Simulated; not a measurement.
# Scatterers in a linear Hg chain

Which defect blocks the current most, and in which spin?

Calculated with an electronic-structure code; DFT PBE, plane waves, PAW; relaxation of a chain's period, in the first sound run; inputs show where later runs differ.

Report form: the programs' logs are mostly left out.

### Step 1. The starting structure

The cell holds 1 atom: 1 Hg. Cell: a = 7.500 Å, b = 7.500 Å, c = 2.455 Å, α = 90.0°, β = 90.0°, γ = 90.0°. Vacuum lies along a and b. The structure's axis is c.

### Step 2. The relaxed wire

Band widths follow the bond lengths, so the chain is relaxed first. The atoms and the third cell vector are free; the box across stays fixed as vacuum. Moments are seeded so that a magnetic state can form if it lies lower. A Fermi-Dirac smearing is set since the result may be a metal. The pressure printed is a third of the stress's trace over the whole box, vacuum included; only the stress along the axis is relaxed.

Input file input.yaml:

```yaml
crystal:
  lattice:
    - [7.5, 0.0, 0.0]
    - [0.0, 7.5, 0.0]
    - [0.0, 0.0, 2.4552]
  atoms:
    - { symbol: Hg, position: [0.5, 0.5, 0.0], spin: 0.5 }
magnetization:
  spin_polarized: true
kpoints:
  mp_grid: { grid: [1, 1, 33] }
scf:
  occupations: { method: fermi_dirac, width: 0.05 }
hamiltonian:
  xc: pbe
relax:
  cell: { fix: [a, b, alpha, beta, gamma] }
  max_steps: 60
```

On the command line:

```
$ dft run input.yaml --threads 4 --pin off --max-ram 8192MiB --backend cpu --events-out ev --progress --plain --runs-dir out
```

The job ended after 14 s (4 threads of AMD EPYC 9R14 (Zen 4), shared host; peak memory 0.5 GiB; 48 s of CPU time).

Relaxation path:

```
step  energy less that of the first step (eV)  largest force component (eV/Å)  pressure (GPa)  volume (Å³)
   1                                   0.0000                          0.0000            3.18       138.10
   2                                  -0.2904                          0.0000            1.63       144.84
   3                                  -0.4598                          0.0000            1.02       151.57
   4                                  -0.5712                          0.0000            0.60       158.48
   5                                  -0.6316                          0.0000            0.19       165.38
   6                                  -0.6432                          0.0000           -0.12       170.24
   7                                  -0.6433                          0.0000           -0.10       169.94
  8*                                  -0.6770                          0.0000            0.23       169.94
   9                                  -0.6979                          0.0000            0.13       174.58
  10                                  -0.7160                          0.0000            0.04       181.32
  11                                  -0.7247                          0.0000           -0.02       188.22
  12                                  -0.7262                          0.0000           -0.06       192.37
  13                                  -0.7262                          0.0000           -0.06       192.84
 14*                                  -0.7283                          0.0000           -0.04       192.84
  15                                  -0.7289                          0.0000           -0.05       195.18
  16                                  -0.7292                          0.0000           -0.06       198.13
  17                                  -0.7292                          0.0000           -0.06       198.92
 18*                                  -0.7294                          0.0000           -0.06       198.92
```

Relaxation steps marked * repeat the geometry before them on a plane-wave basis chosen anew for their cell, so energy and pressure can jump there.

```csv
cell as run,before,after,change
c (Å),2.455,3.536,+44.0 %
```

The relaxed structure:

```
Hg
1.0
     7.50000    0.00000    0.00000
     0.00000    7.50000    0.00000
     0.00000    0.00000    3.53642
Hg
1
Direct
  0.50000 0.50000 0.00000
```

Numbers from this step:

```yaml
cell_length_along_the_wire: 3.536 Å
```

The cell's length comes to 3.536 Å with no moment. That is +44 % against the start, more than a small adjustment.

The cell grew by 44.0 % in its periodic edges.

### Step 3. The perfect wire

This step: DFT PBE, plane waves, PAW; channels and complex bands of a perfect chain.

At the relaxed period the Bloch states of the perfect chain are found at each energy: those that move forward count the open channels, and those that decay describe how a disturbance dies away inside the wire itself. An energy step of 0.035 eV is under the 0.039 eV that the program asks for its thermal average at 300 K.

Input file input.yaml:

```yaml
crystal:
  lattice:
    - [7.5, 0.0, 0.0]
    - [0.0, 7.5, 0.0]
    - [0.0, 0.0, 3.5364237318]
  atoms:
    - { symbol: Hg, position: [0.5, 0.5, 0.0] }
kpoints:
  mp_grid: { grid: [1, 1, 23] }
scf:
  occupations: { method: fermi_dirac, width: 0.05 }
hamiltonian:
  xc: pbe
output:
  transmission:
    e_range: [-2, 2]
    de: 0.035
    kmesh: [1, 1]
    reduced_basis: true
    leads: [[0, 0]]
```

Run time: 16 s. Hardware: 4 threads; peak memory 0.5 GiB.

This step gave:

* channels at the energy nearest the Fermi level, one spin: 0
* conductance of the lead as this run defines it: 5.26e-27 G₀
* slowest decay in the lead at the energy nearest the Fermi level: 0.1845 Å⁻¹
* band gap: 3.232 eV

The open channels of the lead, one spin by energy, zero at the Fermi level:

```
energy (eV)  open channels of the lead, one spin
      -2.00                                    1
      -1.90                                    1
      -1.79                                    1
      -1.69                                    1
      -1.58                                    0
      -1.48                                    0
      -1.37                                    0
      -1.23                                    0
      -1.12                                    0
      -1.02                                    0
      -0.92                                    0
      -0.81                                    0
      -0.70                                    0
      -0.60                                    0
      -0.49                                    0
      -0.39                                    0
      -0.28                                    0
      -0.18                                    0
      -0.07                                    0
      -0.01                                    0
       0.07                                    0
       0.17                                    0
       0.28                                    0
       0.38                                    0
       0.48                                    0
       0.59                                    0
       0.69                                    0
       0.80                                    0
       0.91                                    0
       1.01                                    0
       1.11                                    0
       1.22                                    0
       1.36                                    0
       1.47                                    0
       1.57                                    0
       1.68                                    1
       1.78                                    1
       1.89                                    1
       1.99                                    1
```

The slowest values at each energy, most degenerate partners merged, listed up to 1.5 1/Å. The Im kz of the slowest decaying states by energy, zero at the Fermi level:

```csv
energy (eV),decay 1 (Å⁻¹),decay 2 (Å⁻¹),decay 3 (Å⁻¹),decay 4 (Å⁻¹)
-2.000,0.816,1.18,1.24,1.38
-1.790,0.808,1.20,1.22,1.36
-1.615,0.800,1.20,1.21,1.34
-1.405,0.0955,0.788,1.17,1.22
-1.195,0.133,0.775,1.14,1.22
-0.985,0.155,0.761,1.12,1.23
-0.810,0.168,0.748,1.09,1.24
-0.600,0.178,0.730,1.07,1.23
-0.390,0.184,0.711,1.04,1.21
-0.215,0.185,0.694,1.01,1.19
-0.005,0.184,0.671,0.984,1.16
0.205,0.181,0.647,0.953,1.13
0.415,0.173,0.620,0.921,1.11
0.590,0.165,0.595,0.894,1.09
0.800,0.152,0.563,0.860,1.06
1.010,0.134,0.528,0.825,1.03
1.185,0.114,0.496,0.795,1.01
1.395,0.0802,0.453,0.757,0.978
1.605,0.404,0.717,0.948,1.11
1.815,0.346,0.675,0.917,1.09
```

By hand: a barrier of this wire, of length L, would pass T ∝ exp(−2κL) at this energy; with κ = 0.184 Å⁻¹ one decade takes ln 10 / (2κ) = 6.24 Å.

At the computed energy nearest the Fermi level there are 0 channels a spin, and the thermal average gives 5.3e-27 G₀; the gap is 3.23 eV.

### Step 4. Relaxing the junction

This step: DFT PBE, plane waves, PAW; relaxation of a junction in a chain, ends held.

System of this step: linear Hg chain, HH set into the chain. The cell holds 15 atoms: 13 Hg and 2 H. Cell: a = 7.500 Å, b = 7.500 Å, c = 47.465 Å, α = 90.0°, β = 90.0°, γ = 90.0°. Regions: held atoms, 7 atoms (7 Hg); free atoms, 8 atoms (6 Hg and 2 H). Vacuum lies along a and b. The structure's axis is c.

8 atoms at the defect are free to relax, while 7 stay where the perfect chain has them, so that the ends still repeat as a lead.

Input file input.yaml:

```yaml
crystal:
  lattice:
    - [7.5, 0.0, 0.0]
    - [0.0, 7.5, 0.0]
    - [0.0, 0.0, 47.4653085135]
  atoms:
    - { symbol: Hg, position: [0.5, 0.5, 0.0] }
    - { symbol: Hg, position: [0.5, 0.5, 0.074505441] }
    - { symbol: Hg, position: [0.5, 0.5, 0.149010882] }
    - { symbol: Hg, position: [0.5, 0.5, 0.223516322] }
    - { symbol: Hg, position: [0.5, 0.5, 0.298021763] }
    - { symbol: Hg, position: [0.5, 0.5, 0.372527204] }
    - { symbol: Hg, position: [0.5, 0.5, 0.447032645] }
    - { symbol: Hg, position: [0.5, 0.5, 0.552967355] }
    - { symbol: Hg, position: [0.5, 0.5, 0.627472796] }
    - { symbol: Hg, position: [0.5, 0.5, 0.701978237] }
    - { symbol: Hg, position: [0.5, 0.5, 0.776483678] }
    - { symbol: Hg, position: [0.5, 0.5, 0.850989118] }
    - { symbol: Hg, position: [0.5, 0.5, 0.925494559] }
    - { symbol: H, position: [0.5, 0.5, 0.479656471] }
    - { symbol: H, position: [0.5, 0.5, 0.497564287] }
kpoints:
  mp_grid: { grid: [1, 1, 2] }
scf:
  occupations: { method: fermi_dirac, width: 0.05 }
hamiltonian:
  xc: pbe
relax:
  constraints: [{ sites: [0, 1, 2, 3, 10, 11, 12] }]
  f_tol: 0.03
  max_steps: 40
```

Run time: 45 s. Hardware: 4 threads; peak memory 3.6 GiB.

Relaxation path:

| step | energy less that of the first step (eV) | largest force component (eV/Å) |
| --- | --- | --- |
| 1 | 0.0000 | 5.2115 |
| 2 | -0.8832 | 2.6913 |
| 3 | -1.3057 | 0.6863 |
| 4 | -1.4110 | 0.2862 |
| 5 | -1.4684 | 0.1017 |
| 6 | -1.4795 | 0.0690 |
| 7 | -1.4805 | 0.0556 |
| 8 | -1.4807 | 0.0066 |
| 9 | -1.4807 | 0.0070 |

The run keeps the 8 symmetry operations that it works with, so distortions that break them were not tested.

The atoms that moved most (Å):

```csv
atom,dx,dy,dz,length
Hg7,0.000,0.000,-0.717,0.717
Hg8,0.000,0.000,0.678,0.678
H14,0.000,0.000,0.564,0.564
Hg6,0.000,0.000,-0.494,0.494
H15,0.000,0.000,0.470,0.470
Hg9,0.000,0.000,0.465,0.465
Hg5,0.000,0.000,-0.246,0.246
Hg10,0.000,0.000,0.231,0.231
```

The largest force component on a free atom ends at 0.007 eV/Å, under the limit of 0.03. The first H ends nearest to H at 0.76 Å. 4 atoms of the wire itself, hydrogen apart, moved by over 0.45 Å, up to 0.72 Å.

### Step 5. The open system, 15 atoms, defect HH set into the chain

This step: DFT PBE, plane waves, PAW; transmission of a junction in a chain.

The cell is now read as a scatterer between two semi-infinite leads, named by two sites one period apart. The scattering states in its self-consistent potential are matched to the leads' states at each energy. One point across is taken, as for a wire in vacuum.

Input file input.yaml:

```yaml
crystal:
  lattice:
    - [7.5, 0.0, 0.0]
    - [0.0, 7.5, 0.0]
    - [0.0, 0.0, 47.4653085135]
  atoms:
    - { symbol: Hg, position: [0.5, 0.5, 0.0] }
    - { symbol: Hg, position: [0.5, 0.5, 0.074505441] }
    - { symbol: Hg, position: [0.5, 0.5, 0.149010882] }
    - { symbol: Hg, position: [0.5, 0.5, 0.223516322] }
    - { symbol: Hg, position: [0.5, 0.5, 0.2928402038] }
    - { symbol: Hg, position: [0.5, 0.5, 0.3621213793] }
    - { symbol: Hg, position: [0.5, 0.5, 0.4319326147] }
    - { symbol: Hg, position: [0.5, 0.5, 0.5672419117] }
    - { symbol: Hg, position: [0.5, 0.5, 0.6372755611] }
    - { symbol: Hg, position: [0.5, 0.5, 0.7068392863] }
    - { symbol: Hg, position: [0.5, 0.5, 0.776483678] }
    - { symbol: Hg, position: [0.5, 0.5, 0.850989118] }
    - { symbol: Hg, position: [0.5, 0.5, 0.925494559] }
    - { symbol: H, position: [0.5, 0.5, 0.4915400543] }
    - { symbol: H, position: [0.5, 0.5, 0.5074583968] }
kpoints:
  mp_grid: { grid: [1, 1, 3] }
scf:
  occupations: { method: fermi_dirac, width: 0.05 }
hamiltonian:
  xc: pbe
output:
  transmission:
    e_range: [-2, 2]
    de: 0.035
    kmesh: [1, 1]
    reduced_basis: true
    leads: [[12, 0]]
  dos: { projected: true, e_range: [-4, 3] }
  write_potential: true
  write_density: true
  volumetric_format: npy
  elf: true
```

The job ended after 70 s (4 threads; peak memory 4.4 GiB; 4.3 min of CPU time).

This step gave:

```
transmission at the energy nearest the Fermi level, one spin    : 0
step of the lead's Hamiltonian                                  : 1.9 meV
slowest decay in the lead at the energy nearest the Fermi level : 0.1837 Å⁻¹
conductance of the junction                                     : 1.24e-26 G₀
```

Transmission, one spin against energy, zero at the Fermi level:

energy (eV), transmission, one spin and a bar:
```
    -2.00      0.029 #
    -1.90      0.029 #
    -1.79      0.032 ##
    -1.69      0.036 ##
    -1.58      0.000 
    -1.48      0.000 
    -1.37      0.000 
    -1.23      0.000 
    -1.12      0.000 
    -1.02      0.000 
    -0.92      0.000 
    -0.81      0.000 
    -0.70      0.000 
    -0.60      0.000 
    -0.49      0.000 
    -0.39      0.000 
    -0.28      0.000 
    -0.18      0.000 
    -0.07      0.000 
    -0.01      0.000 
     0.07      0.000 
     0.17      0.000 
     0.28      0.000 
     0.38      0.000 
     0.48      0.000 
     0.59      0.000 
     0.69      0.000 
     0.80      0.000 
     0.91      0.000 
     1.01      0.000 
     1.11      0.000 
     1.22      0.000 
     1.36      0.000 
     1.47      0.000 
     1.53      0.592 ##############################
     1.57      0.544 ############################
     1.68      0.353 ##################
     1.78      0.269 ##############
     1.89      0.227 ###########
     1.99      0.204 ##########
```

The open channels of the lead, one spin by energy, zero at the Fermi level:

energy (eV), open channels of the lead, one spin and a bar:
```
   -2.000       1.00 ##############################
   -1.895       1.00 ##############################
   -1.790       1.00 ##############################
   -1.685       1.00 ##############################
   -1.615       0.00 
   -1.510       0.00 
   -1.405       0.00 
   -1.300       0.00 
   -1.195       0.00 
   -1.090       0.00 
   -0.985       0.00 
   -0.915       0.00 
   -0.810       0.00 
   -0.705       0.00 
   -0.600       0.00 
   -0.495       0.00 
   -0.390       0.00 
   -0.285       0.00 
   -0.215       0.00 
   -0.110       0.00 
   -0.005       0.00 
    0.100       0.00 
    0.205       0.00 
    0.310       0.00 
    0.415       0.00 
    0.485       0.00 
    0.590       0.00 
    0.695       0.00 
    0.800       0.00 
    0.905       0.00 
    1.010       0.00 
    1.115       0.00 
    1.185       0.00 
    1.290       0.00 
    1.395       0.00 
    1.500       0.00 
    1.605       1.00 ##############################
    1.710       1.00 ##############################
    1.815       1.00 ##############################
    1.885       1.00 ##############################
```

Projected DOS an atom over height of the atomic layer and energy from the Fermi level. Layers: Hg Hg Hg Hg Hg Hg Hg H H Hg Hg Hg Hg Hg Hg (hydrogen named only where alone); broadened by a Gaussian of 0.15 eV, since few k-points sample the long cell.

Ten even steps from '0' (0.00 states/eV) to '9' (2.28 states/eV), each cell a mean:
```
000000000000000
000000000000000
000000000000000
000000000000000
000000000000000
000000000000000
000000000000000
000000000000000
000000000000000
000000000000000
000000000000000
001121000011110
112444200244421
321122100122112
332001100120023
123101200210132
222301400411322
232220400402223
424130300303142
444222400422344
776625400452667
444799300399744
```
Columns: height of the atomic layer (Å) from 0 to 43.9 (not evenly spaced); rows upwards: energy from the Fermi level (eV) from -3.98 to 1.47.

ELF in the ca plane at fractional y = 0.500, with atoms of Hg and H within 0.2 Å of it. It is the smooth field of the valence electrons, not physical close to the nuclei.

Ten even steps from '0' (0.00 × 1e-1) to '9' (9.98 × 1e-1), each cell a mean:
```
00000000000000000011100000000000001110000000
00000000000000000011100000000000001110000000
11000000011000000111110000000000011110000000
21100001121100001122210000000000122221000001
22210001222210001233221000000000122322100012
33210012333310012333331000352000233333210023
33321023333321023333332003897200233333310123
44331123444331123444332018999610233444321233
55432134455431134455432049999921334554321234
76432134576432134576432159999931345675421234
65432134565432134565432059999931334565421234
44431133444431123444432029999810334444321234
33321123333321123333332006999400233333320133
33320013333320013333332001675100233333210123
33210012333210012333321000120000123332200012
22100001222100001222221000000000122222100001
11000000111000000112110000000000012211000001
00000000000000000011100000000000011110000000
00000000000000000011100000000000001100000000
00000000000000000012100000000000001210000000
```
Columns run along c (16.0 Å, from fractional 0.29 to 0.63 of the cell), rows up along a (7.5 Å). Atoms in or near the plane, at fractional coordinates: Hg at (0.36, 0.50), Hg at (0.43, 0.50), Hg at (0.57, 0.50), H at (0.49, 0.50), H at (0.51, 0.50).

Electrostatic potential energy in the ca plane at fractional y = 0.500, with atoms of Hg and H within 0.2 Å of it. With pseudopotentials it is smooth inside the atoms' cores, unlike the true potential.

Values in eV, 11 rows by 16 columns, each cell a mean:
```
  2   2   2   2   2   2   2   2   2   2   2   2   2   2   2   2
  2   2   2   2   2   2   2   2   2   2   2   2   2   2   2   2
  2   2   2   2   2   2   2   2   2   2   2   2   2   2   2   2
 -4   1   0  -4   0   1  -3  -1   2   2   2   2  -2  -3   1   0
-36  -3 -10 -38 -10  -3 -35 -20   1  -4  -4   0 -23 -33  -2 -12
-44  -7 -18 -45 -18  -7 -44 -30   0 -25 -23   0 -34 -42  -4 -21
-26  -1  -6 -28  -6  -1 -25 -13   1   0   0   1 -16 -23  -1  -7
 -1   1   1  -1   1   1   0   1   2   2   2   2   0   0   2   1
  2   2   2   2   2   2   2   2   2   2   2   2   2   2   2   2
  2   2   2   2   2   2   2   2   2   2   2   2   2   2   2   2
  2   2   2   2   2   2   2   2   2   2   2   2   2   2   2   2
```
Columns run along c (16.0 Å, from fractional 0.29 to 0.63 of the cell; values clipped at the 3rd and 97th percentile), rows up along a (7.5 Å). Atoms in or near the plane, at fractional coordinates: Hg at (0.36, 0.50), Hg at (0.43, 0.50), Hg at (0.57, 0.50), H at (0.49, 0.50), H at (0.51, 0.50).

Valence density in the ca plane at fractional y = 0.500, with atoms of Hg and H within 0.2 Å of it. It is the smooth field of the valence electrons, not physical close to the nuclei.

Values in e/Å³, 11 rows by 16 columns, each cell a mean:
```
 0  0  0  0  0  0  0  0  0  0  0  0  0  0  0  0
 0  0  0  0  0  0  0  0  0  0  0  0  0  0  0  0
 0  0  0  0  0  0  0  0  0  0  0  0  0  0  0  0
 0  0  0  0  0  0  0  0  0  0  0  0  0  0  0  0
 5  0  1  5  1  0  5  2  0  0  0  0  3  4  0  1
11  0  2 12  2  1 10  4  0  1  1  0  6  9  0  2
 3  0  0  3  0  0  2  1  0  0  0  0  1  2  0  1
 0  0  0  0  0  0  0  0  0  0  0  0  0  0  0  0
 0  0  0  0  0  0  0  0  0  0  0  0  0  0  0  0
 0  0  0  0  0  0  0  0  0  0  0  0  0  0  0  0
 0  0  0  0  0  0  0  0  0  0  0  0  0  0  0  0
```
Columns run along c (16.0 Å, from fractional 0.29 to 0.63 of the cell), rows up along a (7.5 Å). Atoms in or near the plane, at fractional coordinates: Hg at (0.36, 0.50), Hg at (0.43, 0.50), Hg at (0.57, 0.50), H at (0.49, 0.50), H at (0.51, 0.50).

The conductance is 1.2e-26 G₀, with 0 channels a spin open in the lead. The lead's Hamiltonian steps by 1.9 meV, which the program lets pass, though it counts in the error estimate. The largest term of the program's error estimate is 87 %.

(Part 1 of 2 ends here.)

[Logs are printed without paths, hosts, clocks, repeated set-up lines and the standing remarks that a program may print on its own settings, such as how far it seeks lower states.]

[Hosts, paths, dates, database ids (printed as entryN), source tags and the programs' standing remarks are cut or masked in the printed files.]
